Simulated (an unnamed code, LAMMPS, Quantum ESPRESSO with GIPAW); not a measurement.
# Melt-quench, DFT and GIPAW on a model aluminosilicate glass, part 2 of 3

LAMMPS, the unnamed code and Quantum ESPRESSO with GIPAW; PBE.

So far: Making the glass; DFT relaxation.

## (3) Electric field gradients

Quadrupolar couplings follow from the ground-state density, with its shape near the nuclei restored by PAW, so they come from a single point.

This step: DFT, PBE, plane waves, PAW, scalar-relativistic, field gradients; PAW set soft_1, on the relaxed atoms.

The input, input.yaml:

```yaml
crystal:
  lattice:
    - [7.15435541, -0.02896431, -0.08758757]
    - [-0.02896431, 7.15362752, -0.18311255]
    - [-0.08758757, -0.18311255, 6.90604305]
  atoms:
    - { symbol: Si, position: [0.94803048, 0.62058224, 0.54741459] }
    - { symbol: Si, position: [0.91228194, 0.19096236, 0.64918835] }
[... 19 atom lines left out ...]
    - { symbol: O, position: [0.7667634, 0.23816972, 0.21205345] }
    - { symbol: O, position: [0.70548149, 0.10028389, 0.5698685] }
    - { symbol: O, position: [0.89166404, 0.40905317, 0.60471638] }
    - { symbol: O, position: [0.02055158, 0.89793594, 0.17502129] }
    - { symbol: O, position: [0.02453568, 0.74822684, 0.74702902] }
    - { symbol: O, position: [0.93427377, 0.5150194, 0.0359166] }
  symmetry: { detect: false }
kpoints:
  mp_grid: { grid: [2, 2, 2] }
scf:
  occupations: { method: fixed }
hamiltonian:
  xc: pbe
  pseudopotentials: { kind: paw, frozen_core: stored, paw: { folder: soft_1 } }
output:
  forces: true
  stress: true
  efg: { quadrupole_moments_barn: { Al: 0.1466, O: -0.02558 } }
  write_density: true
  write_potential: true
  elf: true
  volumetric_format: npy
```

On the command line:

```sh
> dft run input.yaml --threads 4 --pin off --max-ram 14336MiB --backend cpu --events-out ev --progress --plain --runs-dir out
```

The log of the run:

```text
[... set-up, SCF cycles and energies left out ...]
--- PAW observables at the nuclei: V_zz in 10²¹ V/m², potentials from the cell's mean, atoms counted from 1 ---
  atom   1  Si V_zz =    -2.708187   η = 0.2533   by run symmetry: not_imposed
            electrostatic potential = -1354.314199 V   contact ρ = none
  atom   2  Si V_zz =    -1.618638   η = 0.4327   by run symmetry: not_imposed
            electrostatic potential = -1354.324879 V   contact ρ = none
  atom   3  Si V_zz =    +3.696223   η = 0.3920   by run symmetry: not_imposed
            electrostatic potential = -1354.319051 V   contact ρ = none
  atom   4  Si V_zz =    +3.781355   η = 0.8074   by run symmetry: not_imposed
            electrostatic potential = -1355.043308 V   contact ρ = none
  atom   5  Al V_zz =    +4.082017   η = 0.4931   by run symmetry: not_imposed   C_q = +14.4698 MHz
            electrostatic potential = -1225.845278 V   contact ρ = none
  atom   6  Al V_zz =    -3.356152   η = 0.3132   by run symmetry: not_imposed   C_q = -11.8968 MHz
            electrostatic potential = -1225.571718 V   contact ρ = none
  atom   7  Al V_zz =    +4.202230   η = 0.7522   by run symmetry: not_imposed   C_q = +14.8959 MHz
            electrostatic potential = -1225.072268 V   contact ρ = none
  atom   8  Al V_zz =    -4.211739   η = 0.2262   by run symmetry: not_imposed   C_q = -14.9297 MHz
            electrostatic potential = -1225.769061 V   contact ρ = none
  atom   9  Al V_zz =    +4.842185   η = 0.5532   by run symmetry: not_imposed   C_q = +17.1644 MHz
            electrostatic potential = -1227.110490 V   contact ρ = none
  atom  10  Al V_zz =    -4.287603   η = 0.9991   by run symmetry: not_imposed   C_q = -15.1986 MHz
            electrostatic potential = -1226.189202 V   contact ρ = none
  atom  11  O  V_zz =    +9.660204   η = 0.2970   by run symmetry: not_imposed   C_q = -5.9750 MHz
            electrostatic potential = -619.583170 V   contact ρ = none
  atom  12  O  V_zz =    +8.846773   η = 0.4198   by run symmetry: not_imposed   C_q = -5.4719 MHz
            electrostatic potential = -619.019801 V   contact ρ = none
  atom  13  O  V_zz =    -6.149718   η = 0.6495   by run symmetry: not_imposed   C_q = +3.8037 MHz
            electrostatic potential = -618.911213 V   contact ρ = none
  atom  14  O  V_zz =    -9.042822   η = 0.4580   by run symmetry: not_imposed   C_q = +5.5932 MHz
            electrostatic potential = -618.123084 V   contact ρ = none
  atom  15  O  V_zz =    +7.706265   η = 0.4939   by run symmetry: not_imposed   C_q = -4.7665 MHz
            electrostatic potential = -619.803268 V   contact ρ = none
  atom  16  O  V_zz =    -4.972665   η = 0.4739   by run symmetry: not_imposed   C_q = +3.0757 MHz
            electrostatic potential = -619.624094 V   contact ρ = none
  atom  17  O  V_zz =    +4.352127   η = 0.2596   by run symmetry: not_imposed   C_q = -2.6919 MHz
            electrostatic potential = -621.139176 V   contact ρ = none
  atom  18  O  V_zz =    +8.885823   η = 0.2851   by run symmetry: not_imposed   C_q = -5.4961 MHz
            electrostatic potential = -619.736207 V   contact ρ = none
  atom  19  O  V_zz =    -5.693305   η = 0.4902   by run symmetry: not_imposed   C_q = +3.5214 MHz
            electrostatic potential = -619.389920 V   contact ρ = none
  atom  20  O  V_zz =   +11.693573   η = 0.2277   by run symmetry: not_imposed   C_q = -7.2327 MHz
            electrostatic potential = -619.124345 V   contact ρ = none
  atom  21  O  V_zz =    +6.985306   η = 0.5399   by run symmetry: not_imposed   C_q = -4.3206 MHz
            electrostatic potential = -619.218556 V   contact ρ = none
  atom  22  O  V_zz =    +8.345343   η = 0.2575   by run symmetry: not_imposed   C_q = -5.1618 MHz
            electrostatic potential = -619.927529 V   contact ρ = none
  atom  23  O  V_zz =    +6.805766   η = 0.9795   by run symmetry: not_imposed   C_q = -4.2095 MHz
            electrostatic potential = -618.383886 V   contact ρ = none
  atom  24  O  V_zz =   +10.510669   η = 0.0335   by run symmetry: not_imposed   C_q = -6.5011 MHz
            electrostatic potential = -618.893985 V   contact ρ = none
  atom  25  O  V_zz =    +5.952862   η = 0.0775   by run symmetry: not_imposed   C_q = -3.6820 MHz
            electrostatic potential = -621.275547 V   contact ρ = none
  atom  26  O  V_zz =    -7.811818   η = 0.8650   by run symmetry: not_imposed   C_q = +4.8318 MHz
            electrostatic potential = -618.762945 V   contact ρ = none
  atom  27  O  V_zz =    +7.665092   η = 0.1309   by run symmetry: not_imposed   C_q = -4.7410 MHz
            electrostatic potential = -620.330405 V   contact ρ = none
--- Band table (eV; the first three rows and the last of 8) ---
[...]
```

Wall time 7.3 s (4 threads of Arm Neoverse V1, shared host); peak memory 1 GiB; 28 s of CPU time.

The largest coupling is 17.2 MHz, on Al9 (Al[4]).

## (4) The SCF step for GIPAW

The magnetic response is built on the occupied wave functions of its own program, converged tightly since errors pass straight into the currents.

A patched development version of Quantum ESPRESSO. The PAW files were made with ld1.x from the pslibrary 1.0.0 recipes, with GIPAW reconstruction switched on.

The input, scf.in:

```
&control
  calculation = 'scf'
  prefix = 'x'
  outdir = './tmp/'
  pseudo_dir = './'
/
&system
  ibrav = 0
  nat = 27
  ntyp = 3
  ecutwfc = 50
  ecutrho = 330
  nbnd = 68
  nosym = .true.
/
&electrons
  conv_thr = 1.0d-09
  mixing_beta = 0.7
  electron_maxstep = 100
/
ATOMIC_SPECIES
  Si 28.085 Si.pbe-n-kjpaw_psl.1.0.0-gipaw.UPF
  Al 26.982 Al.pbe-n-kjpaw_psl.1.0.0-gipaw.UPF
  O 15.999 O.pbe-n-kjpaw_psl.1.0.0-gipaw.UPF
CELL_PARAMETERS angstrom
  7.15435541 -0.02896431 -0.08758757
  -0.02896431 7.15362752 -0.18311255
  -0.08758757 -0.18311255 6.90604305
ATOMIC_POSITIONS crystal
  Si 0.94803048 0.62058224 0.54741459
  Si 0.91228194 0.19096236 0.64918835
  Si 0.26957005 0.48233717 0.26033421
  Si 0.92928312 0.30116408 0.07804976
  Al 0.58788151 0.21242034 0.36541857
  Al 0.20116326 0.92746284 0.72408166
  Al 0.58476139 0.86944235 0.51800617
  Al 0.22353132 0.02208559 0.19694415
  Al 0.91002633 0.75142666 0.00206773
  Al 0.45421020 0.76544402 0.93667938
  O 0.34465938 0.60119212 0.08377038
  O 0.92959018 0.16349931 0.88099829
  O 0.44359515 0.99954993 0.33671468
  O 0.15007857 0.27565613 0.18356299
  O 0.43808140 0.39853086 0.38785840
  O 0.31140485 0.97648710 0.95745317
  O 0.68533944 0.80019607 0.93970999
  O 0.76296909 0.71593651 0.46157480
  O 0.40557770 0.79295789 0.66664096
  O 0.12676955 0.59792760 0.40484415
  O 0.09960911 0.08733087 0.56745839
  O 0.76676340 0.23816972 0.21205345
  O 0.70548149 0.10028389 0.56986850
  O 0.89166404 0.40905317 0.60471638
  O 0.02055158 0.89793594 0.17502129
  O 0.02453568 0.74822684 0.74702902
  O 0.93427377 0.51501940 0.03591660
K_POINTS automatic
  2 2 2 1 1 1
```

On the command line:

```sh
> mpirun -np 4 pw.x -nk 2 -in scf.in > scf.out
```

The log of the run:

```text
bravais-lattice index     =            0
     lattice parameter (alat)  =      13.5209  a.u.
     unit-cell volume          =    2383.1540 (a.u.)^3
     number of atoms/cell      =           27
     number of atomic types    =            3
     number of electrons       =       136.00
     number of Kohn-Sham states=           68
     kinetic-energy cutoff     =      50.0000  Ry
     charge density cutoff     =     330.0000  Ry
     scf convergence threshold =      1.0E-09
     mixing beta               =       0.7000
     number of iterations used =            8  plain     mixing
     Exchange-correlation= SLA-PW-PBX-PBC
                           (   1   4   3   4   0   0   0)
[...]
Si                4.00    28.08500     Si( 1.00)
     Al                3.00    26.98200     Al( 1.00)
     O                 6.00    15.99900     O ( 1.00)

     No symmetry found
[...]
number of k points=     4
[...]
Dense  grid:   241169 G-vectors     FFT dimensions: (  80,  80,  75)

     Smooth grid:   113907 G-vectors     FFT dimensions: (  64,  64,  60)

     Check: negative core charge=   -0.000002

     Initial potential from superposition of free atoms

     starting charge     135.9840, renormalised to     136.0000
     Starting wfcs are  108 randomized atomic wfcs

     Self-consistent Calculation

     iteration #  1     ecut=    50.00 Ry     beta= 0.70
     Davidson diagonalization with overlap
     ethr =  1.00E-02,  avg # of iterations =  2.0

     total energy              =   -1129.54850738 Ry
     estimated scf accuracy    <       8.76700765 Ry

     iteration #  2     ecut=    50.00 Ry     beta= 0.70
     Davidson diagonalization with overlap
     ethr =  6.45E-03,  avg # of iterations =  6.0

     total energy              =   -1134.55806950 Ry
     estimated scf accuracy    <       3.20443432 Ry

     iteration #  3     ecut=    50.00 Ry     beta= 0.70
     Davidson diagonalization with overlap
     ethr =  2.36E-03,  avg # of iterations =  3.8

     total energy              =   -1134.77491494 Ry
     estimated scf accuracy    <       0.85791268 Ry

     iteration #  4     ecut=    50.00 Ry     beta= 0.70
     Davidson diagonalization with overlap
     ethr =  6.31E-04,  avg # of iterations =  5.8

     total energy              =   -1135.11203723 Ry
     estimated scf accuracy    <       0.13443576 Ry

     iteration #  5     ecut=    50.00 Ry     beta= 0.70
     Davidson diagonalization with overlap
     ethr =  9.88E-05,  avg # of iterations =  8.5

     total energy              =   -1135.15842994 Ry
     estimated scf accuracy    <       0.22767694 Ry

     iteration #  6     ecut=    50.00 Ry     beta= 0.70
     Davidson diagonalization with overlap
     ethr =  9.88E-05,  avg # of iterations =  4.8

     total energy              =   -1135.17543685 Ry
     estimated scf accuracy    <       0.04214392 Ry

[...]
total energy              =   -1135.20523756 Ry
[...]
iteration # 23     ecut=    50.00 Ry     beta= 0.70
     Davidson diagonalization with overlap
     ethr =  4.25E-11,  avg # of iterations =  2.5

     total energy              =   -1135.20523753 Ry
     estimated scf accuracy    <       0.00000011 Ry

     iteration # 24     ecut=    50.00 Ry     beta= 0.70
     Davidson diagonalization with overlap
     ethr =  4.25E-11,  avg # of iterations =  5.0

     total energy              =   -1135.20523756 Ry
     estimated scf accuracy    <          4.1E-09 Ry

     iteration # 25     ecut=    50.00 Ry     beta= 0.70
     Davidson diagonalization with overlap
     ethr =  3.04E-12,  avg # of iterations =  6.5

     End of self-consistent calculation
     [one-electron energies left out]

!    total energy              =   -1135.20523756 Ry
     total all-electron energy =     -7795.842439 Ry
     estimated scf accuracy    <          5.2E-10 Ry

     The total energy is the sum of the following terms:
     one-electron contribution =    -335.38422004 Ry
     hartree contribution      =     246.04728606 Ry
     xc contribution           =    -170.07101909 Ry
     ewald contribution        =    -362.67324830 Ry
     one-center paw contrib.   =    -513.12403619 Ry

     convergence has been achieved in  25 iterations
[...]
JOB DONE.
```

## (5) Magnetic response

Linear response to a magnetic field of long wavelength gives the induced current, and from it the shielding tensor of every atom at once.

The input, nmr.in:

```
&inputgipaw
  job = 'nmr'
  prefix = 'x'
  tmp_dir = './tmp/'
  restart_mode = 'from_scratch'
  verbosity = 'low'
  q_gipaw = 0.01
  spline_ps = .true.
  conv_threshold = 1.0d-12
  use_nmr_macroscopic_shape = .false.
  pawproj(1) = .true.
  pawproj(2) = .true.
  pawproj(3) = .true.
/
```

On the command line:

```sh
> mpirun -np 4 gipaw.x -in nmr.in > nmr.out
```

The log of the run:

```text
[banner, memory and clock lines left out]
[a note of our patched build left out]

     Parallelizing q-star over 1 images

     IMPORTANT: XC functional enforced from input :
     Exchange-correlation= PBE
                           (   1   4   3   4   0   0   0)
     Any further DFT definition will be discarded
     Please, verify this is what you really want

     Check: negative core charge=   -0.000002
[...]
alpha_pv=     40.0535 eV

     spline_ps is .false., expect some extrapolation errors

     q-space interpolation up to    60.00 Rydberg

     GIPAW job: nmr
     NMR macroscopic correction: no
[...]
Computing the magnetic susceptibility     isolve=0    ethr=  0.1000E-11
     Starting from scratch
     k-point #    1 of     4      pool #  1
[...]
End of magnetic susceptibility calculation

     f-sum rule (1st term):
          -127.9716          0.0081         -0.0081
             0.0080       -127.9514          0.0077
            -0.0078          0.0082       -127.9211

     f-sum rule (2nd term):
            -2.8632         -0.0079          0.0068
            -0.0078         -2.8720         -0.0105
             0.0068         -0.0111         -2.8969

     f-sum rule (should be  -130.8526):
          -130.8347          0.0003         -0.0013
             0.0002       -130.8234         -0.0028
            -0.0010         -0.0029       -130.8179

[... susceptibilities left out ...]
     Contributions to the NMR chemical shifts: -------------------------------

     Macroscopic shape contribution in ppm:                    0.00
             0.0000          0.0000          0.0000
             0.0000          0.0000          0.0000
             0.0000          0.0000          0.0000

     Core contribution in ppm:

     Atom  1  Si  pos: (  0.938738  0.602620  0.500884)  core sigma:         837.79
     Atom  2  Si  pos: (  0.903486  0.170620  0.610549)  core sigma:         837.79
     Atom  3  Si  pos: (  0.264408  0.474494  0.235634)  core sigma:         837.79
     Atom  4  Si  pos: (  0.927031  0.295349  0.056251)  core sigma:         837.79
     Atom  5  Al  pos: (  0.582499  0.200649  0.340073)  core sigma:         766.76
     Atom  6  Al  pos: (  0.188528  0.907946  0.672694)  core sigma:         766.76
     Atom  7  Al  pos: (  0.574852  0.853657  0.470576)  core sigma:         766.76
     Atom  8  Al  pos: (  0.221012  0.016136  0.186791)  core sigma:         766.76
     Atom  9  Al  pos: (  0.906883  0.747551 -0.028375)  core sigma:         766.76
     Atom 10  Al  pos: (  0.439607  0.739492  0.878944)  core sigma:         766.76
     Atom 11  O   pos: (  0.341172  0.597542  0.061251)  core sigma:         271.07
     Atom 12  O   pos: (  0.918066  0.137159  0.834786)  core sigma:         271.07
     Atom 13  O   pos: (  0.435390  0.988952  0.293990)  core sigma:         271.07
     Atom 14  O   pos: (  0.146703  0.270300  0.168285)  core sigma:         271.07
     Atom 15  O   pos: (  0.431684  0.386758  0.358803)  core sigma:         271.07
[...]
Atom 27  O   pos: (  0.931672  0.510223  0.010050)  core sigma:         271.07

     Bare contribution in ppm:

     Atom  1  Si  pos: (  0.938738  0.602620  0.500884)  bare sigma:         -26.40
[...]
Atom  2  Si  pos: (  0.903486  0.170620  0.610549)  bare sigma:         -26.95
[...]
Atom  3  Si  pos: (  0.264408  0.474494  0.235634)  bare sigma:         -25.93
[...]
Atom  4  Si  pos: (  0.927031  0.295349  0.056251)  bare sigma:         -26.64
[...]
Atom  5  Al  pos: (  0.582499  0.200649  0.340073)  bare sigma:         -17.62
[...]
Atom  6  Al  pos: (  0.188528  0.907946  0.672694)  bare sigma:         -17.85
[...]
Atom  7  Al  pos: (  0.574852  0.853657  0.470576)  bare sigma:         -16.93
[...]
Atom  3  Si  pos: (  0.264408  0.474494  0.235634)  Total sigma:         429.29
[...]
Si      3    anisotropy:    -79.10    eta:    0.8406
[...]
Atom  4  Si  pos: (  0.927031  0.295349  0.056251)  Total sigma:         427.76
[...]
Si      4    anisotropy:     77.62    eta:    0.9654
[...]
Atom  5  Al  pos: (  0.582499  0.200649  0.340073)  Total sigma:         495.64
[...]
Al      5    anisotropy:     60.20    eta:    0.7996
[...]
Atom  6  Al  pos: (  0.188528  0.907946  0.672694)  Total sigma:         483.33
[...]
Al      6    anisotropy:     62.24    eta:    0.2251
[...]
Atom  7  Al  pos: (  0.574852  0.853657  0.470576)  Total sigma:         502.37
[...]
Al      7    anisotropy:     76.04    eta:    0.7367
[...]
Atom  8  Al  pos: (  0.221012  0.016136  0.186791)  Total sigma:         497.21
[...]
Al      8    anisotropy:     98.84    eta:    0.3255
[...]
Atom  9  Al  pos: (  0.906883  0.747551 -0.028375)  Total sigma:         495.88
[...]
Al      9    anisotropy:     84.83    eta:    0.9423
[...]
Atom 10  Al  pos: (  0.439607  0.739492  0.878944)  Total sigma:         495.31
[...]
Al     10    anisotropy:    100.72    eta:    0.4764
[...]
Atom 11  O   pos: (  0.341172  0.597542  0.061251)  Total sigma:         214.63
[...]
O      11    anisotropy:     72.04    eta:    0.1916
[...]
Atom 12  O   pos: (  0.918066  0.137159  0.834786)  Total sigma:         186.49
[...]
O      12    anisotropy:     65.67    eta:    0.2397
[...]
Atom 13  O   pos: (  0.435390  0.988952  0.293990)  Total sigma:         211.85
[...]
O      13    anisotropy:     44.23    eta:    0.4602
[...]
Atom 14  O   pos: (  0.146703  0.270300  0.168285)  Total sigma:         173.34
[...]
O      14    anisotropy:    -56.47    eta:    0.8402
[...]
Atom 15  O   pos: (  0.431684  0.386758  0.358803)  Total sigma:         210.32
[...]
O      15    anisotropy:     52.67    eta:    0.4875
[...]
Atom 16  O   pos: (  0.295705  0.950542  0.895342)  Total sigma:         189.47
[...]
O      16    anisotropy:     58.98    eta:    0.4055
[...]
Atom 17  O   pos: (  0.670540  0.773224  0.878151)  Total sigma:         235.33
[...]
O      17    anisotropy:     66.07    eta:    0.2111
[...]
Atom 18  O   pos: (  0.754357  0.700903  0.417855)  Total sigma:         216.07
[...]
O      18    anisotropy:     53.43    eta:    0.1445
[...]
Atom 19  O   pos: (  0.394173  0.774109  0.618191)  Total sigma:         198.08
[...]
O      19    anisotropy:     50.42    eta:    0.1785
[...]
Atom 20  O   pos: (  0.119383  0.586943  0.373906)  Total sigma:         186.50
[...]
O      20    anisotropy:     66.00    eta:    0.1290
[...]
Atom 21  O   pos: (  0.092301  0.072389  0.544263)  Total sigma:         195.00
[...]
O      21    anisotropy:     48.90    eta:    0.6207
[...]
Atom 22  O   pos: (  0.763140  0.229595  0.189195)  Total sigma:         217.52
[...]
O      22    anisotropy:     75.22    eta:    0.0755
[...]
Atom 23  O   pos: (  0.698041  0.082825  0.538841)  Total sigma:         201.64
[...]
O      23    anisotropy:     69.28    eta:    0.3195
[...]
Atom 24  O   pos: (  0.882531  0.389892  0.562295)  Total sigma:         199.64
[...]
O      24    anisotropy:     75.73    eta:    0.1271
[...]
Atom 25  O   pos: (  0.014772  0.893208  0.145701)  Total sigma:         197.03
[...]
O      25    anisotropy:     35.60    eta:    0.6967
[...]
Atom 26  O   pos: (  0.012360  0.728871  0.701592)  Total sigma:         194.20
[...]
O      26    anisotropy:     28.31    eta:    0.4909
[...]
Atom 27  O   pos: (  0.931672  0.510223  0.010050)  Total sigma:         201.33
[...]
O      27    anisotropy:     54.91    eta:    0.5210
[...]
```

This build of gipaw.x prints that it isn't audited and that its numbers are no references by themselves.

The f-sum rule, a check on cutoff and mesh, is missed by at most 0.035 electrons on its diagonal, or 0.001 an atom.

(Continued in part 3 of 3.)

[Banner, clock, file and message-heading lines were taken out of the pw.x and gipaw.x logs.]

[Logs are printed without paths, hosts, clocks, repeated set-up lines and the standing remarks that a program may print on its own settings, such as how far it seeks lower states.]

[Hosts, paths, dates, database ids (printed as entryN), source tags and the programs' standing remarks are cut or masked in the printed files.]

[Where a shifted k mesh is named, it is that of the shielding runs; field gradients and relaxations by the unnamed code can have run on the unshifted mesh.]

[This study's Quantum ESPRESSO runs used a patched development version (8.0dev).]
